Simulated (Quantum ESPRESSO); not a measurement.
# Simulated XPS, UPS and emission spectra of MnO2, part 24 of 28

What would valence photoemission of MnO2 look like, and what sets its shape?

Quantum ESPRESSO 7.5; DFT, PBE, plane waves, ultrasoft GBRV pseudopotentials, scalar-relativistic (the session's first sound run).

So far, absolute magnetization (μB): step 2 (the base run: self-consistent run) 6.19; step 10 (PBE+U ultrasoft GBRV, other starting moments) 6.43; step 12 (PBEsol ultrasoft GBRV, potentials gbrv-PBEsol-1.5) 6.19; step 20 (PBE+U ultrasoft GBRV) 8.26; step 24 (other settings: self-consistent run: diagonalization = "cg") 6.19.

## 25. Other settings: levels for the DOS: diagonalization = "cg"

Level of this step: DFT, PBE, plane waves, ultrasoft GBRV pseudopotentials, scalar-relativistic; changed: diagonalization = "cg" (Quantum ESPRESSO).

The levels for the density of states are solved on the fixed potential, without another SCF cycle.

nscf.in

```
&control
  calculation = 'nscf'
  prefix = 'pes'
  outdir = './tmp'
  pseudo_dir = './pp'
  verbosity = 'high'
/
&system
  ibrav = 0
  nat = 6
  ntyp = 2
  ecutwfc = 40.0
  ecutrho = 200.0
  occupations = 'smearing'
  nbnd = 45
  smearing = 'fd'
  degauss = 0.00147
  nspin = 2
  starting_magnetization(1) = 0.267
/
&electrons
  conv_thr = 3.6e-08
  mixing_beta = 0.3
  electron_maxstep = 120
  diagonalization = 'cg'
  diago_full_acc = .true.
/
ATOMIC_SPECIES
Mn 54.9380 mn_pbe_v1.5.uspp.F.UPF
O 15.9990 o_pbe_v1.2.uspp.F.UPF
CELL_PARAMETERS angstrom
 4.398300000 0.000000000 0.000000000
 0.000000000 4.398300000 0.000000000
 0.000000000 0.000000000 2.873000000
ATOMIC_POSITIONS crystal
Mn 0.500000000 0.500000000 0.500000000
Mn 0.000000000 0.000000000 0.000000000
O 0.805150000 0.194850000 0.500000000
O 0.694850000 0.694850000 0.000000000
O 0.194850000 0.805150000 0.500000000
O 0.305150000 0.305150000 0.000000000
K_POINTS automatic
8 8 14 0 0 0
```

Command:

```sh
$ OMP_NUM_THREADS=1 mpirun -n 4 pw.x -nk 4 -in nscf.in > nscf.out
```

The program printed:

```text
[banner, memory and clock lines left out]
Program PWSCF v.7.5 starts

          URL

     Atomic positions and unit cell read from directory:
     ./tmp/pes.save/

     Message from routine setup:
     using ibrav=0 with symmetry is DISCOURAGED, use correct ibrav instead

     G-vector sticks info

     bravais-lattice index     =            0
     lattice parameter (alat)  =       8.3116  a.u.
     unit-cell volume          =     375.0610 (a.u.)^3
     number of atoms/cell      =            6
     number of atomic types    =            2
     number of electrons       =        54.00
     number of Kohn-Sham states=           45
     kinetic-energy cutoff     =      40.0000  Ry
     charge density cutoff     =     200.0000  Ry
     Exchange-correlation= SLA  PW   PBE  PBE
                           (   1   4   3   4   0   0   0)

     celldm(1)=   8.311582  celldm(2)=   0.000000  celldm(3)=   0.000000
     celldm(4)=   0.000000  celldm(5)=   0.000000  celldm(6)=   0.000000

     crystal axes: (cart. coord. in units of alat)
               a(1) = (   1.000000   0.000000   0.000000 )
               a(2) = (   0.000000   1.000000   0.000000 )
               a(3) = (   0.000000   0.000000   0.653207 )

     reciprocal axes: (cart. coord. in units 2 pi/alat)
               b(1) = (  1.000000  0.000000  0.000000 )
               b(2) = (  0.000000  1.000000  0.000000 )
               b(3) = (  0.000000  0.000000  1.530908 )

     PseudoPot. # 1 for Mn read from file:
     ./pp/mn_pbe_v1.5.uspp.F.UPF
     Pseudo is Ultrasoft + core correction, Zval = 15.0
     Generated by new atomic code, or converted to UPF format
     Using radial grid of  859 points,  6 beta functions with:
                l(1) =   0
                l(2) =   0
                l(3) =   1
                l(4) =   1
                l(5) =   2
                l(6) =   2
     Q(r) pseudized with  8 coefficients,  rinner =    0.950   0.950   0.950
                                                       0.950   0.950

     PseudoPot. # 2 for O  read from file:
     ./pp/o_pbe_v1.2.uspp.F.UPF
     Pseudo is Ultrasoft + core correction, Zval =  6.0
     Generated by new atomic code, or converted to UPF format
     Using radial grid of  737 points,  5 beta functions with:
                l(1) =   0
                l(2) =   0
                l(3) =   1
                l(4) =   1
                l(5) =   2
     Q(r) pseudized with  8 coefficients,  rinner =    0.900   0.900   0.900
                                                       0.900   0.900

     atomic species   valence    mass     pseudopotential
     Mn               15.00    54.93800     Mn( 1.00)
     O                 6.00    15.99900     O ( 1.00)

     Starting magnetic structure
     atomic species   magnetization
     Mn              0.267
     O               0.000

     16 Sym. Ops., with inversion, found ( 8 have fractional translation)

                                    s                        frac. trans.

      isym =  1     identity

 cryst.   s( 1) = (     1          0          0      )
                  (     0          1          0      )
                  (     0          0          1      )

 cart.    s( 1) = (  1.0000000  0.0000000  0.0000000 )
                  (  0.0000000  1.0000000  0.0000000 )
                  (  0.0000000  0.0000000  1.0000000 )

      isym =  2     180 deg rotation - cart. axis [0,0,1]

 cryst.   s( 2) = (    -1          0          0      )
                  (     0         -1          0      )
                  (     0          0          1      )

 cart.    s( 2) = ( -1.0000000  0.0000000  0.0000000 )
                  (  0.0000000 -1.0000000  0.0000000 )
                  (  0.0000000  0.0000000  1.0000000 )

      isym =  3     180 deg rotation - cart. axis [0,1,0]

 cryst.   s( 3) = (    -1          0          0      )    f =(  0.5000000 )
                  (     0          1          0      )       (  0.5000000 )
                  (     0          0         -1      )       (  0.5000000 )

 cart.    s( 3) = ( -1.0000000  0.0000000  0.0000000 )    f =(  0.5000000 )
                  (  0.0000000  1.0000000  0.0000000 )       (  0.5000000 )
                  (  0.0000000  0.0000000 -1.0000000 )       (  0.3266035 )

      isym =  4     180 deg rotation - cart. axis [1,0,0]

 cryst.   s( 4) = (     1          0          0      )    f =(  0.5000000 )
                  (     0         -1          0      )       (  0.5000000 )
                  (     0          0         -1      )       (  0.5000000 )

 cart.    s( 4) = (  1.0000000  0.0000000  0.0000000 )    f =(  0.5000000 )
                  (  0.0000000 -1.0000000  0.0000000 )       (  0.5000000 )
                  (  0.0000000  0.0000000 -1.0000000 )       (  0.3266035 )

      isym =  5     180 deg rotation - cart. axis [1,1,0]

 cryst.   s( 5) = (     0          1          0      )
                  (     1          0          0      )
                  (     0          0         -1      )

 cart.    s( 5) = (  0.0000000  1.0000000  0.0000000 )
                  (  1.0000000  0.0000000  0.0000000 )
                  (  0.0000000  0.0000000 -1.0000000 )

      isym =  6     180 deg rotation - cart. axis [1,-1,0]

 cryst.   s( 6) = (     0         -1          0      )
                  (    -1          0          0      )
                  (     0          0         -1      )

 cart.    s( 6) = (  0.0000000 -1.0000000  0.0000000 )
                  ( -1.0000000  0.0000000  0.0000000 )
                  (  0.0000000  0.0000000 -1.0000000 )

      isym =  7      90 deg rotation - cart. axis [0,0,-1]

 cryst.   s( 7) = (     0         -1          0      )    f =(  0.5000000 )
                  (     1          0          0      )       (  0.5000000 )
                  (     0          0          1      )       (  0.5000000 )

 cart.    s( 7) = (  0.0000000  1.0000000  0.0000000 )    f =(  0.5000000 )
                  ( -1.0000000  0.0000000  0.0000000 )       (  0.5000000 )
                  (  0.0000000  0.0000000  1.0000000 )       (  0.3266035 )

      isym =  8      90 deg rotation - cart. axis [0,0,1]

 cryst.   s( 8) = (     0          1          0      )    f =(  0.5000000 )
                  (    -1          0          0      )       (  0.5000000 )
                  (     0          0          1      )       (  0.5000000 )

 cart.    s( 8) = (  0.0000000 -1.0000000  0.0000000 )    f =(  0.5000000 )
                  (  1.0000000  0.0000000  0.0000000 )       (  0.5000000 )
                  (  0.0000000  0.0000000  1.0000000 )       (  0.3266035 )

      isym =  9     inversion

 cryst.   s( 9) = (    -1          0          0      )
[...]
8.4908   9.1261   9.5916   9.5916  10.1430  10.6602  10.7361  13.5810
    13.5810  14.3104  18.5037  21.8314  21.8314  24.3249  25.5792  25.9974
    28.4264  29.4465  29.4465  29.5840  30.7173

     occupation numbers
     1.0000   1.0000   1.0000   1.0000   1.0000   1.0000   1.0000   1.0000
     1.0000   1.0000   1.0000   1.0000   1.0000   1.0000   1.0000   1.0000
     1.0000   1.0000   1.0000   1.0000   1.0000   1.0000   1.0000   1.0000
     1.0000   1.0000   1.0000   1.0000   1.0000   1.0000   0.9992   0.0000
     0.0000   0.0000   0.0000   0.0000   0.0000   0.0000   0.0000   0.0000
     0.0000   0.0000   0.0000   0.0000   0.0000

          k = 0.0000 0.0000 0.1094 (  1591 PWs)   bands (ev):

   -71.1953 -71.1927 -39.9396 -39.9311 -39.8753 -39.8753 -39.7910 -39.7910
    -9.1480  -7.3265  -6.9347  -6.9347   2.8329   3.4635   4.1303   4.8666
     4.8666   6.8234   6.8234   7.0301   7.8682   8.1784   8.1784   8.1935
     8.5453   9.1475   9.7043   9.7043  10.0744  10.7119  10.7749  13.4664
    13.4664  14.2330  18.6795  22.0482  22.0482  24.4170  25.5765  26.0481
    28.3277  29.3874  29.4046  29.4046  30.2680

     occupation numbers
     1.0000   1.0000   1.0000   1.0000   1.0000   1.0000   1.0000   1.0000
[...]
0.0000   0.0000   0.0000   0.0000   0.0000

          k = 0.0000 0.0000 0.2187 (  1615 PWs)   bands (ev):

[...]
28.0673  28.9236  29.2585  29.2585  29.3524

     occupation numbers
[...]
0.0000   0.0000   0.0000   0.0000   0.0000

          k = 0.0000 0.0000 0.3281 (  1611 PWs)   bands (ev):

[...]
27.7343  28.4154  28.4430  28.9733  28.9733

     occupation numbers
[...]
0.0000   0.0000   0.0000   0.0000   0.0000

          k = 0.0000 0.0000 0.4374 (  1611 PWs)   bands (ev):

[...]
27.4223  27.6043  28.1759  28.5621  28.5621

     occupation numbers
[...]
0.0000   0.0000   0.0000   0.0000   0.0000

          k = 0.0000 0.0000 0.5468 (  1611 PWs)   bands (ev):

[...]
26.9522  27.1614  28.1136  28.1136  28.2678

     occupation numbers
[...]
0.0000   0.0000   0.0000   0.0000   0.0000

          k = 0.0000 0.0000 0.6561 (  1611 PWs)   bands (ev):

[...]
26.6562  26.9347  27.7457  27.7457  28.6850

     occupation numbers
[...]
0.0000   0.0000   0.0000   0.0000   0.0000

          k = 0.0000 0.0000-0.7655 (  1602 PWs)   bands (ev):

[...]
26.7563  26.7563  27.5926  27.5926  29.3396

     occupation numbers
[...]
0.0000   0.0000   0.0000   0.0000   0.0000

          k = 0.0000 0.1250 0.0000 (  1603 PWs)   bands (ev):

[...]
occupation numbers
[...]
k = 0.0000 0.1250 0.1094 (  1604 PWs)   bands (ev):

[...]
occupation numbers
[...]
k = 0.0000 0.1250 0.2187 (  1596 PWs)   bands (ev):

[...]
occupation numbers
[...]
k = 0.0000 0.1250 0.3281 (  1610 PWs)   bands (ev):

[...]
occupation numbers
[...]
k = 0.0000 0.1250 0.4374 (  1611 PWs)   bands (ev):

[...]
occupation numbers
[...]
k = 0.0000 0.1250 0.5468 (  1608 PWs)   bands (ev):

[...]
occupation numbers
[...]
k = 0.0000 0.1250 0.6561 (  1605 PWs)   bands (ev):

[...]
occupation numbers
[...]
k = 0.0000 0.1250-0.7655 (  1596 PWs)   bands (ev):

[...]
occupation numbers
[...]
k = 0.0000 0.2500 0.0000 (  1595 PWs)   bands (ev):

[...]
k = 0.0000 0.2500 0.1094 (  1604 PWs)   bands (ev):

[...]
k = 0.0000 0.2500-0.7655 (  1612 PWs)   bands (ev):

[...]
k = 0.0000 0.3750-0.7655 (  1588 PWs)   bands (ev):

[...]
k = 0.0000-0.5000 0.0000 (  1628 PWs)   bands (ev):

[...]
k = 0.0000-0.5000 0.1094 (  1614 PWs)   bands (ev):

[...]
k = 0.0000-0.5000 0.2187 (  1612 PWs)   bands (ev):

[...]
k = 0.0000-0.5000 0.3281 (  1624 PWs)   bands (ev):

[...]
k = 0.0000-0.5000 0.4374 (  1598 PWs)   bands (ev):

[...]
k = 0.0000-0.5000 0.5468 (  1594 PWs)   bands (ev):

[...]
k = 0.0000-0.5000 0.6561 (  1572 PWs)   bands (ev):

[...]
k = 0.0000-0.5000-0.7655 (  1592 PWs)   bands (ev):

[...]
k = 0.1250 0.1250-0.7655 (  1600 PWs)   bands (ev):

[...]
k = 0.1250 0.2500-0.7655 (  1592 PWs)   bands (ev):

[...]
k = 0.1250 0.3750-0.7655 (  1592 PWs)   bands (ev):

[...]
k = 0.1250-0.5000 0.0000 (  1612 PWs)   bands (ev):

[...]
k = 0.1250-0.5000 0.1094 (  1618 PWs)   bands (ev):

   -71.1940 -71.1940 -39.93
[... cut ...]
  1.0000   1.0000
[...]
k = 0.0000 0.1250-0.7655 (  1596 PWs)   bands (ev):

[...]
k = 0.0000 0.2500 0.6561 (  1611 PWs)   bands (ev):

[...]
k = 0.0000 0.2500-0.7655 (  1612 PWs)   bands (ev):

[...]
k = 0.0000 0.3750 0.0000 (  1614 PWs)   bands (ev):

[...]
k = 0.0000 0.3750 0.1094 (  1616 PWs)   bands (ev):

[...]
k = 0.0000 0.3750 0.2187 (  1603 PWs)   bands (ev):

[...]
k = 0.0000 0.3750 0.3281 (  1611 PWs)   bands (ev):

[...]
occupation numbers
[...]
k = 0.0000 0.3750 0.4374 (  1603 PWs)   bands (ev):

[...]
occupation numbers
[...]
k = 0.0000 0.3750 0.5468 (  1601 PWs)   bands (ev):

[...]
occupation numbers
[...]
k = 0.0000 0.3750 0.6561 (  1588 PWs)   bands (ev):

[...]
occupation numbers
[...]
k = 0.0000 0.3750-0.7655 (  1588 PWs)   bands (ev):

[...]
27.8536  27.8536  27.9293  27.9293  29.0043

     occupation numbers
[...]
0.0000   0.0000   0.0000   0.0000   0.0000

          k = 0.0000-0.5000 0.0000 (  1628 PWs)   bands (ev):

[...]
28.8132  28.8132  30.7535  30.7535  32.8032

     occupation numbers
[...]
0.0000   0.0000   0.0000   0.0000   0.0000

          k = 0.0000-0.5000 0.1094 (  1614 PWs)   bands (ev):

[...]
28.7421  28.7421  30.2539  30.2539  32.4174

     occupation numbers
[...]
0.0000   0.0000   0.0000   0.0000   0.0000

          k = 0.0000-0.5000 0.2187 (  1612 PWs)   bands (ev):

[...]
6.6398   6.6398   6.6961   6.6961   7.6315   7.6315   9.6136   9.6136
    11.8183  11.8183  12.2199  12.2199  12.7069  12.7069  13.9965  13.9965
    14.8756  14.8756  21.7983  21.7983  24.5403  24.5403  26.9438  26.9438
    28.4300  28.4300  29.5215  29.5215  31.5637

     occupation numbers
     1.0000   1.0000   1.0000   1.0000   1.0000   1.0000   1.0000   1.0000
     1.0000   1.0000   1.0000   1.0000   1.0000   1.0000   1.0000   1.0000
     1.0000   1.0000   1.0000   1.0000   1.0000   1.0000   1.0000   1.0000
     0.0000   0.0000   0.0000   0.0000   0.0000   0.0000   0.0000   0.0000
     0.0000   0.0000   0.0000   0.0000   0.0000   0.0000   0.0000   0.0000
     0.0000   0.0000   0.0000   0.0000   0.0000

          k = 0.0000-0.5000 0.3281 (  1624 PWs)   bands (e
```

Run time: 99 s. Hardware: 4 MPI ranks of Arm Neoverse V2, shared host; 6.6 min of CPU time.

This step gave:

```yaml
fermi_energy: 10.88 eV
```

(Part 24 of 28 ends here.)

[Logs are printed without paths, hosts, clocks, repeated set-up lines and the standing remarks that a program may print on its own settings, such as how far it seeks lower states.]

[Hosts, paths, dates, database ids (printed as entryN), source tags and the programs' standing remarks are cut or masked in the printed files.]

[Maps of the electrostatic potential energy from the unnamed code leave out the sawtooth potential of an applied field or a dipole correction, so their vacuum need not be flat; work functions include it.]

[Peak lists hold at most the 14 tallest peaks of each spectrum; further lines can be left out.]
